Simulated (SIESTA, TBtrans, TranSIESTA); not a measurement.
# 2 Zr atoms in an Os chain: electron transport, part 2 of 4

How does 2 Zr atoms in an Os chain carry current as the voltage rises? The current runs along the third cell vector; the first and last atoms are layers of the leads.

SIESTA 5.4.2, TranSIESTA 5.4.2 and TBtrans 5.4.2; PBE, numerical atomic orbitals (DZP), PseudoDojo norm-conserving files converted to PSML; Green functions with half-infinite leads (the session's first sound run).

So far. Step 2 (One principal layer of the lead): SIESTA lists orbital radii in bohr. The longest on the lead's atoms, 6.45 bohr, is 3.41 Å, so two such orbitals overlap up to 6.82 Å; the nearest atoms of layers two apart are 11.40 Å apart. The projectors of the pseudopotentials let the Hamiltonian reach a little farther than the overlap.

## Step 3: The junction at zero bias

This step: PBE, numerical atomic orbitals (DZP), PseudoDojo norm-conserving files converted to PSML; open system by non-equilibrium Green functions (TranSIESTA 5.4.2).

Now the junction itself. A periodic cycle gives a start, then the density is found from Green functions with open boundaries, summed on a complex contour that starts below the deepest valence shell.

DEV.fdf

```
SystemLabel DEV
NumberOfAtoms 14
NumberOfSpecies 2
%block ChemicalSpeciesLabel
  1 76 Os
  2 40 Zr
%endblock ChemicalSpeciesLabel
LatticeConstant 1.0 Ang
%block LatticeVectors
  9.000000 0.000000 0.000000
  0.000000 9.000000 0.000000
  0.000000 0.000000 32.403400
%endblock LatticeVectors
AtomicCoordinatesFormat Ang
%block AtomicCoordinatesAndAtomicSpecies
  4.500000 4.500000 1.140000 1
  4.500000 4.500000 3.420000 1
  4.500000 4.500000 5.700000 1
  4.500000 4.500000 7.980000 1
  4.500000 4.500000 10.260000 1
  4.500000 4.500000 12.540000 1
  4.500000 4.500000 14.901700 2
  4.500000 4.500000 17.501700 2
  4.500000 4.500000 19.863400 1
  4.500000 4.500000 22.143400 1
  4.500000 4.500000 24.423400 1
  4.500000 4.500000 26.703400 1
  4.500000 4.500000 28.983400 1
  4.500000 4.500000 31.263400 1
%endblock AtomicCoordinatesAndAtomicSpecies
XC.Functional GGA
XC.Authors PBE
PAO.BasisSize DZP
PAO.EnergyShift 0.01 Ry
PAO.SplitNorm 0.15
Mesh.Cutoff 300 Ry
ElectronicTemperature 300 K
Spin non-polarized
MaxSCFIterations 200
SCF.MustConverge true
SCF.DM.Tolerance 0.002
SCF.H.Tolerance 0.03 eV
TS.SCF.DM.Tolerance 0.0001
TS.SCF.H.Tolerance 2.205e-04 Ry
SCF.Mixer.Method Pulay
SCF.Mixer.Weight 0.1
SCF.Mixer.History 10
WriteMullikenPop 1
%block kgrid.MonkhorstPack
  1 0 0 0.0
  0 1 0 0.0
  0 0 5 0.0
%endblock kgrid.MonkhorstPack
%block TS.Elecs
  Left
  Right
%endblock TS.Elecs
%block TS.Elec.Left
  HS ELEC.TSHS
  DM-init bulk
  chemical-potential Left
  semi-inf-direction -A3
  electrode-position 1
  bulk true
  Eta 0.0001 eV
  Out-of-core true
  tbt.Out-of-core false
%endblock TS.Elec.Left
%block TS.Elec.Right
  HS ELEC.TSHS
  DM-init bulk
  chemical-potential Right
  semi-inf-direction +A3
  electrode-position end -1
  bulk true
  Eta 0.0001 eV
  Out-of-core true
  tbt.Out-of-core false
%endblock TS.Elec.Right
%block TS.ChemPots
  Left
  Right
%endblock TS.ChemPots
%block TS.ChemPot.Left
  mu V/2
  contour.eq
    begin
      C-Left
      T-Left
    end
%endblock TS.ChemPot.Left
%block TS.Contour.C-Left
  part circle
  from -110.0 eV + V/2 to -10 kT + V/2
  points 40
  method g-legendre
%endblock TS.Contour.C-Left
%block TS.Contour.T-Left
  part tail
  from prev to inf
  points 10
  method g-fermi
%endblock TS.Contour.T-Left
%block TS.ChemPot.Right
  mu -V/2
  contour.eq
    begin
      C-Right
      T-Right
    end
%endblock TS.ChemPot.Right
%block TS.Contour.C-Right
  part circle
  from -110.0 eV - V/2 to -10 kT - V/2
  points 40
  method g-legendre
%endblock TS.Contour.C-Right
%block TS.Contour.T-Right
  part tail
  from prev to inf
  points 10
  method g-fermi
%endblock TS.Contour.T-Right
TS.Elecs.Neglect.Principal true
TS.Contours.Eq.Pole 2.5 eV
%block TS.Contours.nEq
  neq
%endblock TS.Contours.nEq
%block TS.Contour.nEq.neq
  part line
  from -|V|/2 - 5 kT to |V|/2 + 5 kT
  delta 0.02 eV
  method mid-rule
%endblock TS.Contour.nEq.neq
SaveElectrostaticPotential true
DM.UseSaveDM true
SolutionMethod transiesta
TS.Voltage 0 eV
TS.SCF.dQ.Converge false
TS.Contours.nEq.Eta 0.005 eV
```

Launch:

```sh
$ OMP_NUM_THREADS=1 mpirun -n 2 siesta DEV.fdf > main.scf0.out
```

What it wrote:

```text
[set-up: chosen lines alone; mixer, timer, moment and ruler lines and repeats of a warning are left out throughout]
                           *  WELCOME TO SIESTA  *
reinit: Reading from file DEV.fdf
reinit: System Label: DEV
Semicore shell(s) with  8 electrons included in the valence for Os
Semicore shell(s) with  8 electrons included in the valence for Zr
# WARNING: This information might be incomplete!
siesta: System type = chain
initatomlists: Number of atoms, orbitals, and projectors:     14   266   420
redata: Spin configuration                          = none
redata: Mesh Cutoff                                 =   300.0000 Ry
redata: Max. number of SCF Iter                     =      200
Total number of electrons:   216.000000
siesta: k-grid: Number of k-points = 3
ts: Voltage                                         =    0.0000 Volts
ts: Electronic temperature                          =  300.000000 K
ts: Solution method                                 =    BTD
ts:           >> Electrodes <<
ts: >> Left
ts:   Semi-infinite direction for electrode         = negative wrt. E3
ts:   Chemical shift                                =    0.000000 eV
ts:   Electronic temperature                        =  300.000000 K
ts:   Bulk H, S in electrode region                 =    T
ts: >> Right
ts:   Semi-infinite direction for electrode         = positive wrt. E3
ts:   Chemical shift                                =    0.000000 eV
ts:   Electronic temperature                        =  300.000000 K
ts:   Bulk H, S in electrode region                 =    T
ts:            >> Residual contour <<
ts:    Number of poles                              =   16
ts:          >> Equilibrium contour <<
 Left principal cell is perfect!
 Right principal cell is perfect!
Attempting to read DM, EDM from TSDE file... Failed...
Attempting to read DM from file... Failed...
transiesta: Initialization run using siesta
InitMesh: MESH = 96 x 96 x 360 = 3317760
InitMesh: Mesh cutoff (required, used) =   300.000   314.456 Ry
[...]
iscf     Eharris(eV)        E_KS(eV)     FreeEng(eV)     dDmax    Ef(eV) dHmax(eV)
   scf:    1   -35396.949179   -35609.988991   -35610.048385  1.079390 -2.557049 46.637981
   scf:    2   -29725.085754   -33915.853250   -33915.945054  2.169354 -1.587577229.062097
   scf:    3   -36135.995423   -35554.431215   -35554.512847  1.255936 -2.760613 64.483078
   scf:    4   -35623.859332   -35661.859036   -35661.953306  1.256984 -2.863661 31.902325
   scf:    5   -35682.829239   -35675.416684   -35675.512118  0.168089 -3.016120 29.958190
   scf:    6   -35689.681311   -35692.938734   -35693.029521  0.310589 -3.390460 14.867286
   scf:    7   -35681.625307   -35696.927731   -35697.028667  0.461793 -4.320920 13.048409
   scf:    8   -35703.728890   -35700.818929   -35700.921622  0.070947 -4.307133  9.549743
   scf:    9   -35688.593165   -35700.810808   -35700.911717  0.189577 -4.324168  9.308114
   scf:   10   -35703.485371   -35702.280260   -35702.381601  0.027099 -4.328562  6.978067
   scf:   11   -35703.961776   -35703.801716   -35703.904663  0.056180 -4.306514  1.238692
   scf:   12   -35703.998849   -35703.978639   -35704.080565  0.029621 -4.294791  1.394806
   scf:   13   -35703.949200   -35703.989606   -35704.091751  0.013249 -4.293591  0.589352
   scf:   14   -35703.946718   -35703.969119   -35704.071438  0.003589 -4.292471  0.681991
   scf:   15   -35704.042323   -35704.036951   -35704.138587  0.019316 -4.292266  0.136092
   scf:   16   -35704.035903   -35704.037407   -35704.138969  0.003499 -4.289875  0.127959
   scf:   17   -35704.037139   -35704.037894   -35704.139355  0.002828 -4.293273  0.110117
   scf:   18   -35704.038012   -35704.038226   -35704.139716  0.001791 -4.289146  0.065105
   scf:   19   -35704.038154   -35704.038344   -35704.139892  0.002100 -4.289692  0.054400
   scf:   20   -35704.038366   -35704.038379   -35704.139925  0.001146 -4.289587  0.062358
   scf:   21   -35704.038482   -35704.038463   -35704.140008  0.000830 -4.288955  0.035743
   scf:   22   -35704.038602   -35704.038540   -35704.140071  0.000883 -4.289040  0.025144
SCF Convergence by DM+H criterion
max |DM_out - DM_in|         :     0.0008827402
max |H_out - H_in|      (eV) :     0.0251440783
SCF cycle converged after 22 iterations
[...]
*  WELCOME TO TRANSIESTA  *
[...]
transiesta: Initializing bulk DM in electrodes.
[...]
transiesta: Charge distribution, target =    216.00000
Total charge                  [Q]  :    215.97224
Device                        [D]  :     86.82310
Left                          [E1] :    62.86911
Left                 / device [C1] :     1.14001
Right                         [E2] :    62.86911
Right                / device [C2] :     1.14002
Other                         [O]  :      1.13089
Excess charge                [dQ]  : -2.77637E-02
ts-q:         D        E1        C1        E2        C2         dQ
ts-q:    87.386    62.869     1.175    62.869     1.177  0.607E+00
[...]
iscf     Eharris(eV)        E_KS(eV)     FreeEng(eV)     dDmax    Ef(eV) dHmax(eV)
[... further lines left out ...]
ts-q:    86.726    62.869     1.161    62.869     1.163 -0.806E-01
ts-scf:    4   -43048.889174   -43048.787760   -43048.787760  0.021554 -4.289040  0.684300
ts-q:    86.760    62.869     1.161    62.869     1.161 -0.489E-01
ts-scf:    5   -43049.025851   -43048.904257   -43048.904257  0.010172 -4.289040  0.399642
ts-q:    86.799    62.869     1.156    62.869     1.157 -0.190E-01
ts-scf:    6   -43048.351816   -43048.626539   -43048.626539  0.008308 -4.289040  0.093457
ts-q:    86.850    62.869     1.150    62.869     1.150  0.196E-01
ts-scf:    7   -43047.866783   -43048.246743   -43048.246743  0.010377 -4.289040  0.514924
ts-q:    86.838    62.869     1.151    62.869     1.151  0.850E-02
ts-scf:    8   -43048.217172   -43048.233361   -43048.233361  0.002052 -4.289040  0.408195
ts-q:    86.822    62.869     1.151    62.869     1.151 -0.669E-02
ts-scf:    9   -43048.191695   -43048.215008   -43048.215008  0.005449 -4.289040  0.222954
ts-q:    86.784    62.869     1.152    62.869     1.152 -0.426E-01
ts-scf:   10   -43048.090720   -43048.160281   -43048.160281  0.006554 -4.289040  0.114900
ts-q:    86.776    62.869     1.152    62.869     1.152 -0.511E-01
ts-scf:   11   -43048.041956   -43048.103116   -43048.103116  0.003650 -4.289040  0.194511
ts-q:    86.796    62.869     1.152    62.869     1.152 -0.311E-01
ts-scf:   12   -43048.265643   -43048.181791   -43048.181791  0.003459 -4.289040  0.007200
ts-q:    86.795    62.869     1.152    62.869     1.152 -0.321E-01
ts-scf:   13   -43048.174406   -43048.178250   -43048.178250  0.000230 -4.289040  0.003089
ts-q:    86.795    62.869     1.152    62.869     1.152 -0.320E-01
ts-scf:   14   -43048.180727   -43048.179481   -43048.179481  0.000136 -4.289040  0.000750
ts-q:    86.795    62.869     1.152    62.869     1.152 -0.320E-01
ts-scf:   15   -43048.179181   -43048.179331   -43048.179331  0.000020 -4.289040  0.000519
SCF Convergence by DM+H criterion
max |DM_out - DM_in|         :     0.0000202159
max |H_out - H_in|      (eV) :     0.0005189368
     Q(TS) - Q(dev)          :    -0.0320485397
SCF cycle converged after 15 iterations
[...]
siesta: E_KS(eV) =           -35703.3254
[...]
Max    2.291044    constrained
[...]
Max    2.291044    constrained
[...]
transiesta: Charge distribution, target =    216.00000
Total charge                  [Q]  :    215.96795
Device                        [D]  :     86.79490
Left                          [E1] :    62.86911
Left                 / device [C1] :     1.15198
Right                         [E2] :    62.86911
Right                / device [C2] :     1.15197
Other                         [O]  :      1.13089
Excess charge                [dQ]  : -3.20485E-02
[...]
siesta: Final energy (eV):
siesta:  Band Struct. =   -6958.148675
siesta:       Kinetic =   10009.074363
siesta:       Hartree =   25924.326879
siesta:         Edftu =       0.000000
siesta:       Eso     =       0.000000
siesta:    Ext. field =       0.000000
siesta:         Exch. =   -6800.135976
siesta:         Corr. =    -449.603255
siesta:     Bulk bias =       0.000000
siesta:   Exch.-corr. =   -7249.739231
siesta:  Ion-electron =  -63779.868097
siesta:       Ion-ion =    -607.119285
siesta:       Ekinion =       0.000000
siesta: D3 dispersion =       0.000000
siesta:         Total =  -35703.325372
ts:         E-dN  =       0.000000
ts:     Band Stru =   -2752.010824
ts:       Kinetic =    3883.823526
ts:      Ion-elec =  -64999.471219
ts:         Total =  -43048.179331
siesta:         Fermi =      -4.289040
siesta: Atomic forces (eV/Ang):
siesta:      1    0.000000    0.000000    0.032684
siesta:      2    0.000000    0.000000    0.010379
siesta:      3    0.000000    0.000000   -0.008581
siesta:      4   -0.000000    0.000000    0.004833
siesta:      5   -0.000000    0.000000   -1.008328
siesta:      6    0.000000   -0.000000    1.836215
siesta:      7    0.000000   -0.000000   -2.291044
siesta:      8   -0.000000    0.000000    2.291039
siesta:      9   -0.000000    0.000000   -1.836210
siesta:     10    0.000000   -0.000000    1.008344
siesta:     11    0.000000    0.000000   -0.004837
siesta:     12   -0.000000   -0.000000    0.008574
siesta:     13    0.000000    0.000000   -0.010382
siesta:     14   -0.000000   -0.000000   -0.032686
siesta: ----------------------------------------
siesta:    Tot    0.000000    0.000000    0.000000
[...]
WARNING: BASIS_ENTHALPY and BASIS_HARRIS_ENTHALPY files are deprecated. They will be removed in future releases.
[...]
Mulliken Atomic Populations:
Atom #   charge [q] valence [e]  Species
     1    -0.000000   16.000000  Os
     2     0.000000   16.000000  Os
     3     0.000014   15.999986  Os
     4    -0.010554   16.010554  Os
     5     0.004240   15.995760  Os
     6     0.135243   15.864757  Os
     7    -0.112918   12.112918  Zr
     8    -0.112919   12.112919  Zr
     9     0.135241   15.864759  Os
    10     0.004242   15.995758  Os
    11    -0.010555   16.010555  Os
    12     0.000015   15.999985  Os
    13    -0.000000   16.000000  Os
    14     0.000000   16.000000  Os
--------------------
 Total     0.032049
[...]
dhscf: Vacuum level (max, mean) =    0.042436   -0.174839 eV
[...]
Job completed
Job completed
```

Elapsed: 54 s, on 2 MPI ranks of Arm Neoverse V2, shared host; peak memory 0.84 GiB.

Numbers from this step:

```
orbitals                         : 266
excess charge of the open region : -0.032 e
```

The open region is not held to a fixed charge; it ends 0.032 electron under neutrality, which can shift levels. The largest force on an atom between the electrode layers and over 3 Å from them is 2.3 eV/Å, so this geometry lies well off its minimum at this level.

## Step 4: T(E) at 0 V

This step: PBE, numerical atomic orbitals (DZP), PseudoDojo norm-conserving files converted to PSML; open system by non-equilibrium Green functions (TBtrans 5.4.2).

T(E) comes from the Green function of the saved Hamiltonian with both leads attached, energy by energy.

TBT.fdf

```
TS.Voltage 0 eV
%block TBT.k
  1 0 0 0.0
  0 1 0 0.0
  0 0 1 0.0
%endblock TBT.k
%block TBT.Contour.line
  from -2.0125 eV to 2.0125 eV
  delta 0.025 eV
  method mid-rule
%endblock TBT.Contour.line
TBT.T.Bulk true
TBT.DOS.Gf true
TBT.T.Eig 3
TBT.Elecs.Eta 0.0001 eV
TBT.DOS.A true
TBT.Current.Orb true
%include DEV.fdf
```

Launch:

```sh
$ OMP_NUM_THREADS=1 mpirun -n 2 tbtrans TBT.fdf > main.tbt0.out
```

What it wrote:

```text
[set-up: chosen lines alone; mixer, timer, moment and ruler lines and repeats of a warning are left out throughout]
                           *  WELCOME TO TBtrans  *
reinit: Reading from file TBT.fdf
reinit: System Label: DEV
tbt: Number of transport k-points = 1
tbt: Electronic temperature (reference)             =  300.0000 K
tbt: No applied bias
tbt:           >> Electrodes <<
tbt: >> Left
tbt:   Chemical shift                               =    0.000000 eV
tbt:   Electronic temperature                       =  300.000000 K
tbt:   Electrode self-energy imaginary Eta          =  0.1000E-03 eV
tbt: >> Right
tbt:   Chemical shift                               =    0.000000 eV
tbt:   Electronic temperature                       =  300.000000 K
tbt:   Electrode self-energy imaginary Eta          =  0.1000E-03 eV
ts:              >> TBtrans contour <<
 Left principal cell is perfect!
 Right principal cell is perfect!
Region (6): [A]-device
  [ 5 -- 10 ]
  [ 1 -- 4 ]
  [ 5 -- 8 ]
  [ 11 -- 14 ]
  [ 7 -- 10 ]
Region (3): [TRI] device region
tbt: [memory] sum of electrode and sparse: 1.318 MB
tbt: Estimated file size of DEV.TBT.nc: 5.713 MB
[...]
Currents (ensure entire Fermi function window):
Left -> Right, V [V] / I [A]:  0.00000     V /  0.00000     A
Left -> Right, V [V] / P [W]:  0.00000     V /  0.00000     W
```

Elapsed: 4.4 s, on 2 MPI ranks; peak memory 0.19 GiB.

Numbers from this step:

```
transmission at the Fermi level : 3.882
open channels of the lead       : 5.997
conductance                     : 3.872 G₀
thermopower                     : -1.857 μV/K
```

One spin. Table of transmission by energy, zero at the Fermi level:

| energy (eV) | transmission |
| --- | --- |
| -2.000 | 1.05 |
| -1.900 | 1.15 |
| -1.800 | 1.26 |
| -1.700 | 1.37 |
| -1.600 | 1.50 |
| -1.500 | 1.62 |
| -1.400 | 1.76 |
| -1.300 | 1.90 |
| -1.200 | 2.04 |
| -1.100 | 2.18 |
| -1.000 | 2.32 |
| -0.900 | 2.46 |
| -0.800 | 2.61 |
| -0.700 | 2.75 |
| -0.600 | 2.89 |
| -0.500 | 3.04 |
| -0.400 | 3.19 |
| -0.300 | 3.37 |
| -0.200 | 3.55 |
| -0.100 | 3.74 |
| 0.000 | 3.88 |
| 0.100 | 3.94 |
| 0.200 | 3.90 |
| 0.300 | 3.80 |
| 0.400 | 3.66 |
| 0.500 | 3.62 |
| 0.600 | 3.55 |
| 0.700 | 3.44 |
| 0.800 | 3.30 |
| 0.900 | 3.12 |
| 1.000 | 2.90 |
| 1.100 | 2.64 |
| 1.200 | 2.34 |
| 1.300 | 2.08 |
| 1.400 | 1.91 |
| 1.500 | 1.74 |
| 1.600 | 1.58 |
| 1.700 | 1.44 |
| 1.800 | 1.31 |
| 1.900 | 1.17 |
| 2.000 | 0.271 |

Mulliken DOS an atom, one spin over height of the atomic layer and energy from the Fermi level.

Ten even steps from '_' (0.26 states/eV) to '@' (2.49 states/eV), each cell a mean:
```
__..++++..__
____....____
____....____
____....____
____....____
..__....__..
..__....__..
..__....__..
..__::::__..
##::----::##
%%++----++%%
++##----##++
::##----##::
..**::::**..
--++::::++--
##==::::==##
@@--::::--@@
@@--....--@@
__........__
__........__
__::....::__
..::....::..
```
Columns: height of the atomic layer (Å) from 10.3 to 22.1 (not evenly spaced); rows upwards: energy from the Fermi level (eV) from -2 to 2.

One spin. The open channels of the lead by energy, zero at the Fermi level:

energy (eV), open channels of the lead and a bar from the least value:
```
   -2.000       4.00 ##########
   -1.900       4.00 ##########
   -1.800       4.00 ##########
   -1.700       4.00 ##########
   -1.600       4.00 ##########
   -1.500       4.00 ##########
   -1.400       4.00 ##########
   -1.300       4.00 ##########
   -1.200       5.99 ##############################
   -1.100       6.00 ##############################
   -1.000       6.00 ##############################
   -0.900       6.00 ##############################
   -0.800       6.00 ##############################
   -0.700       6.00 ##############################
   -0.600       6.00 ##############################
   -0.500       6.00 ##############################
   -0.400       6.00 ##############################
   -0.300       6.00 ##############################
   -0.200       6.00 ##############################
   -0.100       6.00 ##############################
    0.000       6.00 ##############################
    0.100       6.00 ##############################
    0.200       6.00 ##############################
    0.300       6.00 ##############################
    0.400       5.98 ##############################
    0.500       4.00 ##########
    0.600       4.00 ##########
    0.700       4.00 ##########
    0.800       4.00 ##########
    0.900       4.00 ##########
    1.000       4.00 ##########
    1.100       4.00 ##########
    1.200       4.00 ##########
    1.300       3.00 
    1.400       3.00 
    1.500       3.00 
    1.600       3.00 
    1.700       3.00 
    1.800       3.00 
    1.900       3.00 
    2.000       3.00
```

One spin; device region. The density of states, device by energy, zero at the Fermi level; read off at these points:

| energy (eV) | density of states, device (states/eV) |
| --- | --- |
| -2.00 | 3.90 |
| -1.80 | 3.47 |
| -1.60 | 3.17 |
| -1.40 | 3.04 |
| -1.20 | 8.44 |
| -1.10 | 9.03 |
| -1.00 | 8.74 |
| -0.80 | 7.61 |
| -0.60 | 6.65 |
| -0.40 | 6.54 |
| -0.20 | 7.85 |
| 0.00 | 9.54 |
| 0.08 | 9.68 |
| 0.20 | 8.95 |
| 0.40 | 3.85 |
| 0.60 | 3.23 |
| 0.80 | 3.27 |
| 1.00 | 3.17 |
| 1.20 | 2.77 |
| 1.40 | 2.19 |
| 1.60 | 2.12 |
| 1.80 | 2.19 |
| 2.00 | 11.6 |

Table of eigenchannel transmission by energy, zero at the Fermi level:

| energy (eV) | channel 1 | channel 2 | channel 3 |
| --- | --- | --- | --- |
| -2.000 | 0.645 | 0.189 | 0.189 |
| -1.800 | 0.712 | 0.247 | 0.247 |
| -1.600 | 0.776 | 0.314 | 0.314 |
| -1.400 | 0.834 | 0.389 | 0.389 |
| -1.200 | 0.884 | 0.472 | 0.472 |
| -1.000 | 0.925 | 0.559 | 0.559 |
| -0.800 | 0.958 | 0.646 | 0.646 |
| -0.600 | 0.983 | 0.731 | 0.731 |
| -0.400 | 0.997 | 0.811 | 0.811 |
| -0.200 | 0.998 | 0.882 | 0.882 |
| 0.000 | 0.978 | 0.941 | 0.941 |
| 0.200 | 0.983 | 0.983 | 0.928 |
| 0.400 | 1.000 | 1.000 | 0.840 |
| 0.600 | 0.983 | 0.983 | 0.871 |
| 0.800 | 0.921 | 0.921 | 0.912 |
| 1.000 | 0.939 | 0.808 | 0.808 |
| 1.200 | 0.953 | 0.650 | 0.650 |
| 1.400 | 0.972 | 0.469 | 0.469 |
| 1.600 | 0.981 | 0.300 | 0.300 |
| 1.800 | 0.973 | 0.167 | 0.167 |
| 2.000 | 0.112 | 0.0792 | 0.0792 |

The conductance is 3.87 G0. The largest eigenchannels at the Fermi level pass 0.98, 0.94 and 0.94; of T(E_F) = 3.88, 1.0 runs in channels that were not listed. By hand: With G0 = 2e²/h = 77.48 µS, G = 3.87 × 77.48 µS = 300 µS, a resistance of 3.33 kΩ. Mott's formula S = −(π²k²T/3e) d ln T/dE has the factor 7.33 µV/K × eV at 300 K; T(−0.05 eV) = 3.820 and T(+0.05 eV) = 3.921 give a slope of 0.260 per eV and S ≈ -1.91 µV/K, against -1.86 from the full integral.

(Part 2 of 4 ends here.)

[Logs are printed without paths, hosts, clocks, repeated set-up lines and the standing remarks that a program may print on its own settings, such as how far it seeks lower states.]

[Hosts, paths, dates, database ids (printed as entryN), source tags and the programs' standing remarks are cut or masked in the printed files.]

[The hand estimate by Mott's formula is printed only where it lies within 25 % of the full integral.]
